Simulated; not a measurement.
**La on Al(110): change of the work function**

Wanted: Δφ(θ) for La/Al(110), starting from the hollow site.

Main program and level: unnamed code; plane-wave DFT, PBE, built-in PAW, in the first sound run; inputs show where later runs differ.

## 1. Set-up

The cell holds 5 atoms: 5 Al. Cell: a = 4.050 Å, b = 2.864 Å, c = 23.728 Å, α = 90.0°, β = 90.0°, γ = 90.0°. Vacuum lies along c.

Coordinates:

```cif
data_structure
_symmetry_space_group_name_H-M 'P 1'
_symmetry_Int_Tables_number 1
_cell_length_a 4.0500
_cell_length_b 2.8638
_cell_length_c 23.7276
_cell_angle_alpha 90.000
_cell_angle_beta 90.000
_cell_angle_gamma 90.000
_cell_volume 275.20
loop_
_atom_site_label
_atom_site_type_symbol
_atom_site_fract_x
_atom_site_fract_y
_atom_site_fract_z
_atom_site_occupancy
Al1 Al 0.00000 0.00000 0.37931 1
Al2 Al 0.50000 0.50000 0.43965 1
Al3 Al 0.00000 0.00000 0.50000 1
Al4 Al 0.50000 0.50000 0.56035 1
Al5 Al 0.00000 0.00000 0.62069 1
```

## 2. The clean slab

The bare slab comes first, as the zero from which every change is counted. The two lowest layers are held at bulk places and the upper ones relax. The dipole correction removes the false field that a one-sided slab makes across the periodic vacuum, so each face gets a flat vacuum level of its own.

File input.yaml:

```yaml
crystal:
  lattice:
    - [4.05, 0.0, 0.0]
    - [0.0, 2.8637824638, 0.0]
    - [0.0, 0.0, 23.7275649276]
  atoms:
    - { symbol: Al, position: [0.0, 0.0, 0.3793056737] }
    - { symbol: Al, position: [0.5, 0.5, 0.4396528368] }
    - { symbol: Al, position: [0.0, 0.0, 0.5] }
    - { symbol: Al, position: [0.5, 0.5, 0.5603471632] }
    - { symbol: Al, position: [0.0, 0.0, 0.6206943263] }
kpoints:
  mp_grid: { grid: [8, 10, 1] }
hamiltonian:
  xc: pbe
scf:
  occupations: { method: fermi_dirac, width: 0.1 }
  convergence: { dr2_threshold: 1.0e-08 }
efield:
  axis: 3
  dipole_correction: true
  ramp_position: 0.97
  ramp_width: 0.06
relax:
  f_tol: 0.02
  max_steps: 60
  constraints: [{ sites: [0, 1] }]
output:
  write_potential: true
  write_density: true
  volumetric_format: npy
```

Started as:

```sh
$ dft run input.yaml --threads 4 --pin off --max-ram 6144MiB --backend cpu --events-out ev --progress --plain --runs-dir out
```

Numbers of over 12 decimals in the logs are rounded to 6 here.

The program printed:

```text
Engine: dft, aarch64-unknown-linux-gnu
Pseudopotentials: kind: paw
Pseudopotential: Al, paw, valence charge 3, recommended cutoff 420 eV (normal), Al.paw
Functional definition: PBE
  parameter kappa = 0.804
  parameter beta = 0.066725
  exchange = pbe_x(kappa = kappa, mu = beta*pi^2/3)
  correlation = pbe_c(beta = beta)
Crystal: 5 atoms, lattice volume = 275.200 Å³
Basis set: ecut = 420 eV, 5383 PW (Γ), exchange–correlation on 60×40×320 points (8 copies of the dense FFT grid, shifted against one another)
Bands: 13, of which v1, the nominal top of the filled ones, is band 8 counted from 1 (7 counted from 0)
Symmetry: 4 space group operations
k-points: 30 of 80
Non-local potential: Al, projectors of the file, l = 0: 2, l = 1: 2, l = 2: 1
PAW form: soft (Blöchl's): semilocal exchange-correlation on the pseudo side does not see the compensation charge
PAW one-centre angular grid: Al, 110 points (default); XC on 64 Gauss nodes
Initial density: superposition of atomic densities (neutral atoms: chi_scale 0, normalization atom), corrected by the library's trained network
Initial wavefunctions: pseudopotential atomic-orbital guess
Functional: x = pbe(κ = 0.804, μ = 0.219515), c = pbe(β = 0.066725)
SCF iter   1: F=—  HF=-2686.120360 eV  |F-HF|=—  |Δ(HF+E_count)|=         —  Δρ=1.03e-3  dr2=5.06e-3  ethr=1.77e-3  p=0.000 e·Å  D=8.51e-15 V/Å  ΔV_dip=-0.00 eV  dr2_dipole=9.03e-11  V_vac-E_F(+/−)=3.92/3.92 eV  ⟨swp⟩=8.9  Hψ=3210  notcnv=0
efield: sawtooth ramp at fractional position 0.9700 (set: `efield.ramp_position`, or a place that a band, a saddle search or an elastic batch's reference lends), width 0.0600; the density the first Hamiltonian is built on has a dipole p = 0.000 e·Å; the dipole correction subtracts the counter field D = 8.51e-15 V/Å, which shifts the + side's vacuum level by -0.00 eV against the − side's; the planar-averaged density in the ramp window peaks in size at 5.3e-6 e/Å³
preconditioner: auto → LDOS  [metal: Δε(μ)=0.036 eV  Ē_g=6.210 eV  σ=0.100 eV  W_gap=0.09  n_scr=22 (ndim 8)  ℏωp=8.7 eV  f_vac=0.557  D(μ)=2.53/eV (n_scr^D=8)  β→1.0]
SCF iter   2: F=—  HF=-2686.120757 eV  |F-HF|=—  |Δ(HF+E_count)|=   3.98e-4  Δρ=2.65e-4  dr2=3.50e-4  ethr=3.37e-5  p=0.000 e·Å  D=1.17e-5 V/Å  ΔV_dip=-0.00 eV  dr2_dipole=5.25e-12  V_vac-E_F(+/−)=3.98/3.98 eV  ⟨swp⟩=2.4  Hψ=909  notcnv=0
SCF iter   3: F=—  HF=-2686.120885 eV  |F-HF|=—  |Δ(HF+E_count)|=   1.27e-4  Δρ=7.90e-5  dr2=3.11e-5  ethr=2.34e-6  p=0.000 e·Å  D=4.50e-6 V/Å  ΔV_dip=-0.00 eV  dr2_dipole=3.13e-11  V_vac-E_F(+/−)=3.99/3.99 eV  ⟨swp⟩=2.5  Hψ=681  notcnv=0
SCF iter   4: F=—  HF=-2686.120982 eV  |F-HF|=—  |Δ(HF+E_count)|=   9.73e-5  Δρ=2.01e-5  dr2=1.89e-6  ethr=2.07e-7  p=0.000 e·Å  D=7.17e-7 V/Å  ΔV_dip=-0.00 eV  dr2_dipole=1.03e-11  V_vac-E_F(+/−)=3.98/3.98 eV  ⟨swp⟩=2.6  Hψ=662  notcnv=0
SCF iter   5: F=—  HF=-2686.120991 eV  |F-HF|=—  |Δ(HF+E_count)|=   9.33e-6  Δρ=5.24e-6  dr2=1.43e-7  ethr=1.26e-8  p=0.000 e·Å  D=1.89e-7 V/Å  ΔV_dip=-0.00 eV  dr2_dipole=4.85e-13  V_vac-E_F(+/−)=3.99/3.99 eV  ⟨swp⟩=2.6  Hψ=642  notcnv=0
SCF iter   6: F=-2686.120991 eV  HF=-2686.120991 eV  |F-HF|=1.02e-8  |Δ(HF+E_count)|=   2.37e-7  Δρ=9.00e-7  dr2=5.63e-9  ethr=6.67e-11  p=-0.000 e·Å  D=-3.85e-8 V/Å  ΔV_dip=0.00 eV  dr2_dipole=1.56e-13  V_vac-E_F(+/−)=3.99/3.99 eV  ⟨swp⟩=7.9  Hψ=2832  notcnv=0
SCF 1 converged in 6 iterations: F = -2686.120991 eV  dr2 = 5.63e-9
  greatest PAW one-centre occupation: 0.484 electrons in one spin orbital (limit 2), on the Al atom at site 0 (counted from 0), in its partial waves of l = 0
relax step   1: F+E_penalty+E_count = -2686.12099146 eV  Δ(F+E_penalty+E_count) = +0.000e0 eV  max|allowed force component| = 2.224e-1 eV/Å  Δτ_max = 0.0000 Å  (6 SCF iters, accepted)
Initial density: handed on by an earlier stage of this run
Initial wavefunctions: those handed on with the density
iter 1 solved again at ethr=5.03e-5 eV; its pass at ethr=3.10e-3 eV (dr2=7.55e-3 eV) is discarded
SCF iter   1: F=—  HF=-2686.134088 eV  |F-HF|=—  |Δ(HF+E_count)|=         —  Δρ=1.00e-3  dr2=9.92e-3  ethr=5.03e-5  p=-0.000 e·Å  D=-4.09e-8 V/Å  ΔV_dip=0.00 eV  dr2_dipole=5.54e-5  V_vac-E_F(+/−)=4.01/4.01 eV  ⟨swp⟩=2.4  Hψ=2332  notcnv=0
efield: sawtooth ramp at fractional position 0.9700 (set: `efield.ramp_position`, or a place that a band, a saddle search or an elastic batch's reference lends), width 0.0600; the density the first Hamiltonian is built on has a dipole p = -0.000 e·Å; the dipole correction subtracts the counter field D = -4.09e-8 V/Å, which shifts the + side's vacuum level by +0.00 eV against the − side's; the planar-averaged density in the ramp window peaks in size at 6.0e-8 e/Å³
eigensolver tolerance schedule calibrated: the retry pair's looser diagonalisation under-reported the residual by θ = 0.24 (0.13/decade); ethr = c·dr2/N_el runs at the constant in force after the calibration composes with the one it found (an armed cap, an earlier calibration), c = 5.6e-2
preconditioner: auto → LDOS  [metal: Δε(μ)=0.046 eV  Ē_g=6.256 eV  σ=0.100 eV  W_gap=0.11  n_scr=22 (ndim 8)  ℏωp=8.7 eV  f_vac=0.561  D(μ)=2.44/eV (n_scr^D=8)  β→1.0]
SCF iter   2: F=—  HF=-2686.132290 eV  |F-HF|=—  |Δ(HF+E_count)|=   1.80e-3  Δρ=4.77e-4  dr2=1.52e-3  ethr=3.70e-5  p=0.001 e·Å  D=8.03e-4 V/Å  ΔV_dip=-0.02 eV  dr2_dipole=6.26e-6  V_vac-E_F(+/−)=3.97/3.99 eV  ⟨swp⟩=2.3  Hψ=659  notcnv=0
SCF iter   3: F=—  HF=-2686.132244 eV  |F-HF|=—  |Δ(HF+E_count)|=   4.56e-5  Δρ=9.00e-5  dr2=6.88e-5  ethr=5.68e-6  p=-0.000 e·Å  D=-2.07e-4 V/Å  ΔV_dip=0.00 eV  dr2_dipole=1.23e-6  V_vac-E_F(+/−)=4.00/3.99 eV  ⟨swp⟩=2.1  Hψ=647  notcnv=0
SCF iter   4: F=—  HF=-2686.132351 eV  |F-HF|=—  |Δ(HF+E_count)|=   1.06e-4  Δρ=1.97e-5  dr2=2.40e-6  ethr=2.57e-7  p=-0.000 e·Å  D=-1.62e-4 V/Å  ΔV_dip=0.00 eV  dr2_dipole=2.43e-7  V_vac-E_F(+/−)=4.00/3.99 eV  ⟨swp⟩=2.2  Hψ=659  notcnv=0
SCF iter   5: F=—  HF=-2686.132359 eV  |F-HF|=—  |Δ(HF+E_count)|=   8.47e-6  Δρ=4.75e-6  dr2=1.39e-7  ethr=8.95e-9  p=-0.000 e·Å  D=-2.08e-4 V/Å  ΔV_dip=0.00 eV  dr2_dipole=7.13e-9  V_vac-E_F(+/−)=4.00/3.99 eV  ⟨swp⟩=2.7  Hψ=686  notcnv=0
SCF iter   6: F=—  HF=-2686.132359 eV  |F-HF|=—  |Δ(HF+E_count)|=   8.33e-8  Δρ=1.46e-6  dr2=1.43e-8  ethr=3.73e-11  p=-0.000 e·Å  D=-2.13e-4 V/Å  ΔV_dip=0.01 eV  dr2_dipole=2.72e-10  V_vac-E_F(+/−)=4.00/3.99 eV  ⟨swp⟩=10.1  Hψ=2723  notcnv=0
SCF iter   7: F=-2686.132359 eV  HF=-2686.132359 eV  |F-HF|=2.96e-9  |Δ(HF+E_count)|=   3.93e-8  Δρ=2.75e-7  dr2=2.85e-10  ethr=3.73e-11  p=-0.000 e·Å  D=-2.15e-4 V/Å  ΔV_dip=0.01 eV  dr2_dipole=1.17e-11  V_vac-E_F(+/−)=4.00/3.99 eV  ⟨swp⟩=9.1  Hψ=2400  notcnv=0
SCF 2 converged in 7 iterations: F = -2686.132359 eV  dr2 = 2.85e-10
relax step   2: F+E_penalty+E_count = -2686.13235942 eV  Δ(F+E_penalty+E_count) = -1.137e-2 eV  max|allowed force component| = 5.198e-2 eV/Å  Δτ_max = 0.0966 Å  (7 SCF iters, accepted)
SCF iter   1: F=—  HF=-2686.132749 eV  |F-HF|=—  |Δ(HF+E_count)|=         —  Δρ=2.18e-4  dr2=6.63e-4  ethr=1.63e-5  p=-0.000 e·Å  D=-2.15e-4 V/Å  ΔV_dip=0.01 eV  dr2_dipole=6.07e-6  V_vac-E_F(+/−)=4.00/3.99 eV  ⟨swp⟩=2.0  Hψ=1260  notcnv=0
efield: sawtooth ramp at fractional position 0.9700 (set: `efield.ramp_position`, or a place that a band, a saddle search or an elastic batch's reference lends), width 0.0600; the density the first Hamiltonian is built on has a dipole p = -0.000 e·Å; the dipole correction subtracts the counter field D = -2.15e-4 V/Å, which shifts the + side's vacuum level by +0.01 eV against the − side's; the planar-averaged density in the ramp window peaks in size at 4.4e-8 e/Å³
preconditioner: auto → LDOS  [metal: Δε(μ)=0.042 eV  Ē_g=6.244 eV  σ=0.100 eV  W_gap=0.11  n_scr=22 (ndim 8)  ℏωp=8.7 eV  f_vac=0.559  D(μ)=2.43/eV (n_scr^D=8)  β→1.0]
SCF iter   2: F=—  HF=-2686.132604 eV  |F-HF|=—  |Δ(HF+E_count)|=   1.45e-4  Δρ=1.00e-4  dr2=6.41e-5  ethr=4.42e-6  p=-0.000 e·Å  D=-2.57e-4 V/Å  ΔV_dip=0.01 eV  dr2_dipole=5.03e-7  V_vac-E_F(+/−)=4.00/3.99 eV  ⟨swp⟩=2.6  Hψ=824  notcnv=0
SCF iter   3: F=—  HF=-2686.132729 eV  |F-HF|=—  |Δ(HF+E_count)|=   1.26e-4  Δρ=2.11e-5  dr2=5.35e-6  ethr=4.27e-7  p=-0.000 e·Å  D=-1.19e-4 V/Å  ΔV_dip=0.00 eV  dr2_dipole=4.51e-7  V_vac-E_F(+/−)=4.00/3.99 eV  ⟨swp⟩=2.4  Hψ=618  notcnv=0
SCF iter   4: F=—  HF=-2686.132737 eV  |F-HF|=—  |Δ(HF+E_count)|=   8.19e-6  Δρ=4.92e-6  dr2=2.79e-7  ethr=3.57e-8  p=-0.000 e·Å  D=-1.40e-4 V/Å  ΔV_dip=0.00 eV  dr2_dipole=3.34e-9  V_vac-E_F(+/−)=4.00/3.99 eV  ⟨swp⟩=2.3  Hψ=637  notcnv=0
SCF iter   5: F=-2686.132738 eV  HF=-2686.132738 eV  |F-HF|=1.76e-8  |Δ(HF+E_count)|=   7.77e-8  Δρ=1.23e-6  dr2=6.58e-9  ethr=6.67e-11  p=-0.000 e·Å  D=-1.19e-4 V/Å  ΔV_dip=0.00 eV  dr2_dipole=7.75e-12  V_vac-E_F(+/−)=3.99/3.99 eV  ⟨swp⟩=8.2  Hψ=2887  notcnv=0
SCF 3 converged in 5 iterations: F = -2686.132738 eV  dr2 = 6.58e-9
relax step   3: F+E_penalty+E_count = -2686.13273755 eV  Δ(F+E_penalty+E_count) = -3.781e-4 eV  max|allowed force component| = 1.131e-2 eV/Å  Δτ_max = 0.0135 Å  (5 SCF iters, accepted)
NSCF: frozen V_eff on 30 k-points
the band table was solved once a step of the walk had ended and its energy, with any forces and stress, was formed, with the checks that follow a solve (3656 applications of the Hamiltonian). They found nothing against the state; the energy, forces and stress were not computed again (output.eigenvalues in the input reference)
WARN: The output density's exchange-correlation potential varies sharply where the density is thin. Do not read a vacuum level from v_tot or v_xc, or from such a field of the output density. On a cell that repeats whose density bears no net charge and no dipole along the vacuum's axis use v_es (v_loc + v_h of the components); under efield.dipole_correction with no amplitude use v_es + v_field, which holds any externa [...]
SCF converged after 5 iterations
Free energy (F): -2686.132738 eV
Harris-Foulkes:  -2686.132738 eV  (|F-HF|=1.76e-8)
Internal energy: -2686.055265 eV  (E = F + TS)
E sigma→0 (E₀):  -2686.094001 eV
Entropy (-TS):   -0.077473 eV (-15.495 meV/atom)
Fermi energy:    -0.324241 eV
Dipole field:    D = -0.000116 V/Å  (p = -0.000176 e·Å, saw-weighted, corrected)
Work function:   Φ+ = 3.9949 eV   Φ− = 3.9922 eV
Levels:          The Fermi level and band energies are counted from a zero that moves with the ramp; work functions are not
--- Per-component energies (eV) ---
  E_band       = -67.037371
  E_kinetic    = 106.992727
  E_local      = -3316.049869  (includes V_loc(G=0)·N_el)
  E_nonlocal   = 52.541009
  E_hartree    = 1623.450359
  E_xc         = -194.584552
  E_vxc        = -139.262450  (∫ρ·V_xc dr)
  E_paw        = -2336.476095  (= ΣΔE_a)
  E_vpaw       = -18.159634  (= ΣTr[D̂ρ^β])
  E_aug_tail   = -0.000011  (compensation charges beyond the density's cutoff)
  E_efield     = 0.000000  (sawtooth field / dipole correction)
  E_vefield    = -0.000037  (∫n·V_field dr)
  E_ewald      = 1378.071166
  E_smearing   = -0.077473  (= −TS)
  E_closure    = -0.000000  (closes the sum)
  Σ components = -2686.132738   (vs F -2686.132738, Δ=0.00e0)
--- Forces (eV/Å), atoms counted from 1 ---
  atom   1  Al     0.00000000     0.00000000     0.17191758
  atom   2  Al     0.00000000     0.00000000    -0.17258226
  atom   3  Al     0.00000000     0.00000000     0.01131119
  atom   4  Al     0.00000000     0.00000000    -0.00776656
  atom   5  Al     0.00000000     0.00000000    -0.00286376
  max |Σ_I F_I| component: 1.62e-5 eV/Å
--- Band table (eV; the first three rows and the last of 30) ---
  k-point 0: bands = [... 4 lower, -2.8147, -1.4319, -1.2153, -1.0817, 0.3482, 1.3723, 1.7080, 3.0230, ... 1 higher]
  k-point 1: bands = [... 4 lower, -2.6498, -1.2646, -1.0505, -0.9199, 0.5134, 1.5375, 1.8516, 2.8769, ... 1 higher]
  k-point 2: bands = [... 4 lower, -2.1548, -0.8722, -0.5560, -0.4821, 0.4493, 0.9403, 1.7353, 2.0325, ... 1 higher]
  k-point 29: bands = [... 4 lower, -3.0322, -3.0114, -2.8411, -1.7330, -1.0960, -0.0187, 0.3412, 0.5050, ... 1 higher]
--- Relaxed structure (3 steps of the walk, 3 accepted, 0 SCFs on fresh bases) ---
  F+E_penalty+E_count = -2686.13273755 eV   max|allowed force component| = 1.131e-2 eV/Å
  atoms:
    - { symbol: Al, position: [0.0, 0.0, 0.3793056737] }
    - { symbol: Al, position: [0.5, 0.5, 0.4396528368] }
    - { symbol: Al, position: [0.0, 0.0, 0.498766] }
    - { symbol: Al, position: [0.5, 0.5, 0.560974] }
    - { symbol: Al, position: [0.0, 0.0, 0.616776] }
```

Elapsed: 7.8 s, on 4 threads of Arm Neoverse V1, shared host; peak memory 0.49 GiB.

Relaxation path:

```tsv
step	energy less that of the first step (eV)	largest force component (eV/Å)
1	0.0000	0.2224
2	-0.0114	0.0520
3	-0.0117	0.0113
```

Forces are held to the 4 operations that the run works with; a distortion that breaks them can't arise in this run.

The atoms that moved most (Å):

```tsv
atom	dx	dy	dz	length
Al5	0.000	0.000	-0.093	0.093
Al3	0.000	0.000	-0.029	0.029
Al4	0.000	0.000	0.015	0.015
```

Final coordinates:

```cif
data_structure
_symmetry_space_group_name_H-M 'P 1'
_symmetry_Int_Tables_number 1
_cell_length_a 4.0500
_cell_length_b 2.8638
_cell_length_c 23.7276
_cell_angle_alpha 90.000
_cell_angle_beta 90.000
_cell_angle_gamma 90.000
_cell_volume 275.20
loop_
_atom_site_label
_atom_site_type_symbol
_atom_site_fract_x
_atom_site_fract_y
_atom_site_fract_z
_atom_site_occupancy
Al1 Al 0.00000 0.00000 0.37931 1
Al2 Al 0.50000 0.50000 0.43965 1
Al3 Al 0.00000 0.00000 0.49877 1
Al4 Al 0.50000 0.50000 0.56097 1
Al5 Al 0.00000 0.00000 0.61678 1
```

Numbers from this step:

```yaml
energy_at_zero_smearing: -2686.0940 eV
work_function_upper_face: 3.995 eV
dipole_along_the_normal: -1.76e-4 e·Å
```

Running mean over 1.432 Å of the planar mean; the ramp of the sawtooth is left out. Electron's electrostatic potential energy less the Fermi level against z:

```tsv
z (Å)	electron's electrostatic potential energy less the Fermi level (eV)
3.0	3.99
3.5	3.99
4.0	3.99
4.5	3.99
5.0	3.99
5.5	3.98
6.0	3.95
6.5	3.87
7.0	3.59
7.5	2.68
8.0	0.664
8.5	-1.67
9.0	-3.65
9.5	-4.48
10.0	-4.67
10.5	-4.77
11.0	-4.82
11.5	-4.80
12.0	-4.64
12.5	-4.57
13.0	-4.67
13.5	-5.00
14.0	-4.99
14.5	-4.38
15.0	-2.40
15.5	0.00563
16.0	2.24
16.5	3.43
17.0	3.82
17.5	3.94
18.0	3.98
18.5	3.99
19.0	3.99
19.5	3.99
20.0	3.99
20.5	3.99
```

The relaxation took 3 steps and lowered the energy by 0.012 eV; the largest force on the free atoms ends at 0.011 eV/Å.

The work function of the upper face is 3.99 eV.

[end of part 1 of 5]

[Logs are printed without paths, hosts, clocks, repeated set-up lines and the standing remarks that a program may print on its own settings, such as how far it seeks lower states.]

[Hosts, paths, dates, database ids (printed as entryN), source tags and the programs' standing remarks are cut or masked in the printed files.]

[Maps of the electrostatic potential energy from the program leave out the sawtooth potential of an applied field or a dipole correction, so their vacuum need not be flat; planar profiles and work functions include it.]
